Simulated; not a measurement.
# The potential step between two gates: 2H-MoTe2 bilayer, 2H (AA')

Two oppositely charged gates put a neutral stack in a displacement field D. The voltage between them is D/ε₀ times an electrical distance, shorter than the real one because the stack screens.

How it was computed: unnamed code, plane waves with PAW datasets (the program's set soft_2), PBEsol-D3(BJ); isolated slab, charged sheets 4 Å from the outer atoms behind model barriers, atoms held. Voltages count from the uncharged case.

| run | D/ε₀ (V/nm) | step in an electron's potential, upper less lower gate (eV) |
| --- | --- | --- |
| run 1 | −3.619 | −2.205 |
| run 2 | −1.810 | −1.103 |
| run 3 | 0.000 | 0.000 |
| run 4 | 1.810 | 1.103 |
| run 5 | 3.619 | 2.204 |
| run 6 | 5.428 | ? |

Q: Estimate the withheld value from the rows shown.

A least-squares line through the 5 rows shown has slope 0.6092 and intercept −0.0002; no row lies more than 0.001 eV off it. The size of the slope, 0.609 nm, is the electrical distance; the sheets are 1.830 nm apart, and screening reaches beyond the outer atoms. At 5.428 it gives 0.6092 × 5.428 + (−0.0002) = 3.307 eV, beyond the rows fitted. Rounding and scatter of the rows alone allow about ±0.001 eV there.

The run itself gives 3.306 eV: a miss of −0.001 eV, or 0.0 % of the value. Screening stays linear to within 1 % over this range.

Caveats: The gates are model sheets, not atoms. Spin-orbit coupling is left out, which changes the bands of elements this heavy.

Measured cost of this study's runs, whether or not they are used above (PBEsol-D3(BJ), Te2Mo, 6 atoms, cutoff 420 eV), all on 4 threads of Arm Neoverse V2, shared host:

| run | k-mesh | runs | wall time |
| --- | --- | --- | --- |
| cell relaxation | 12×12×1 | 1 | 66 s |
| SCF, bands and DOS | 24×24×1 | 3 | 90 to 100 s each |
| SCF and bands | 24×24×1 | 3 | 91 to 93 s each |
